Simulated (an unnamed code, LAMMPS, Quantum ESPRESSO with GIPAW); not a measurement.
# From local structure to NMR parameters in Si8Li6O19

The model is a silicate glass of 33 atoms, Si8Li6O19, relaxed by DFT.

```tsv
atom	surroundings	further	mean bond (Å)	bridge angle (°)
Li9	Li[4]	-	2.011	-
Li10	Li[3]	-	2.002	-
Li11	Li[4]	-	1.941	-
Li12	Li[3]	-	1.950	-
Li13	Li[3]	-	1.967	-
Li14	Li[4]	-	2.148	-
O15	bridging Si-O-Si	-	1.627	163
O16	bridging Si-O-Si	-	1.631	152
O17	bridging Si-O-Si	-	1.636	140
O18	bridging Si-O-Si	near 1 Li	1.667	131
O19	bridging Si-O-Si	near 1 Li	1.659	137
O20	bridging Si-O-Si	-	1.644	137
O21	bridging Si-O-Si	near 1 Li	1.666	131
O22	bridging Si-O-Si	-	1.641	133
O23	non-bridging Si-O	near 3 Li	1.627	-
O24	bridging Si-O-Si	-	1.646	149
O25	bridging Si-O-Si	near 1 Li	1.647	142
O26	non-bridging Si-O	near 3 Li	1.595	-
O27	non-bridging Si-O	near 2 Li	1.578	-
O28	non-bridging Si-O	near 2 Li	1.584	-
O29	non-bridging Si-O	near 3 Li	1.599	-
O30	bridging Si-O-Si	-	1.652	141
O31	bridging Si-O-Si	near 1 Li	1.661	127
O32	bridging Si-O-Si	near 1 Li	1.671	138
O33	non-bridging Si-O	near 2 Li	1.595	-
```

**Question.** What NMR parameters does DFT with PBE give for these sites (GIPAW shieldings, PAW field gradients)?

Reference lines, from the same functional and files: 7Li: δ = (88.02 − σ), zero at aqueous Li+, fitted to 7 measured sites in Li2CO3, Li2O, Li2S, Li2Si2O5, Li3PO4, LiF and SrLi2SiO4, with a scatter of 0.56 ppm (standard error over the points kept); 17O: δ = (263.5 − σ) / 1.182, zero at liquid water, fitted to 7 measured sites in Al2O3, Li2SO4·H2O, MgO, Na2Si2O5 and SiO2, with a scatter of 5.0 ppm (standard error over the points kept). Those crystals were relaxed in atoms and cell by the unnamed code on the PAW set used for this model (soft_1). The σ that goes into the lines is σ_iso plus the shape term of a spherical sample, 7.2 ppm here.

σ_iso holds no macroscopic shape term. C_Q is for 7Li and 17O.

```tsv
atom	σ_iso (ppm)	span (ppm)	δ_iso (ppm)	C_Q (MHz)	η_Q
Li9	81.35	14.6	-0.54	0.350	0.22
Li10	81.07	15.7	-0.25	-0.314	0.99
Li11	80.70	7.9	0.11	-0.161	0.22
Li12	81.03	17.7	-0.21	0.405	0.74
Li13	81.03	19.1	-0.22	-0.374	0.98
Li14	81.73	10.1	-0.92	-0.230	0.90
O15	203.1	88.8	45.0	-6.35	0.07
O16	203.9	87.6	44.4	-6.30	0.17
O17	198.3	74.5	49.1	-5.82	0.24
O18	196.9	74.0	50.3	-5.52	0.58
O19	197.8	79.9	49.5	-5.73	0.45
O20	190.2	67.4	55.9	-5.42	0.31
O21	188.4	81.6	57.5	-5.18	0.51
O22	193.0	67.0	53.6	-5.92	0.35
O23	201.8	51.0	46.1	-3.38	0.15
O24	201.7	87.5	46.2	-6.58	0.17
O25	203.1	68.4	45.0	-6.04	0.30
O26	210.6	65.0	38.6	-2.99	0.17
O27	206.2	71.6	42.4	-2.92	0.33
O28	198.6	75.6	48.8	-3.24	0.37
O29	204.8	63.3	43.6	-3.29	0.25
O30	195.6	83.7	51.4	-5.75	0.36
O31	192.9	67.8	53.7	-5.21	0.75
O32	193.6	83.6	53.0	-5.70	0.35
O33	197.1	51.1	50.1	-3.18	0.16
```

The 7Li shift falls as the mean bond lengthens (correlation -0.93 over 6 atoms). Non-bridging oxygens have smaller couplings than bridging ones (mean P_Q 3.2 against 6.0 MHz), as their bonds to the modifiers are more ionic. Over the 13 sites of class bridging Si-O-Si, δ_iso falls with the mean bridging angle, by 0.34 ppm for each degree (correlation -0.77). The shares of structural units belong to this one small cell, cooled at 100 K/ps, and are not those of a real glass; strain and the lack of motion tend to raise C_Q of tetrahedral and modifier sites. In tests on four oxide crystals this set-up gave field gradients 4 to 9 % above those of a second PAW code at oxygen, and 6 % below at Al in corundum. The k mesh (2×2×2, shifted) is coarse and was not converged for this cell.

Wall times in the study that this comes from, which may hold more runs than are used here (PBE, Li6Si8O19, 33 atoms, k-mesh 2×2×2), on shared hosts:

| program | run | cutoff | hardware | wall time |
| --- | --- | --- | --- | --- |
| unnamed code | SCF and fields at the nuclei | 420 eV | 4 threads of Intel Xeon Platinum 8375C at 2.90GHz (Ice Lake) | 8.2 s |

Each time is that of one step. Some steps read the files of earlier runs, which need not all be listed here.

[Logs are printed without paths, hosts, clocks, repeated set-up lines and the standing remarks that a program may print on its own settings, such as how far it seeks lower states.]

[Hosts, paths, dates, database ids (printed as entryN), source tags and the programs' standing remarks are cut or masked in the printed files.]

[Where a shifted k mesh is named, it is that of the shielding runs; field gradients and relaxations by the unnamed code can have run on the unshifted mesh.]

[This study's Quantum ESPRESSO runs used a patched development version (8.0dev).]
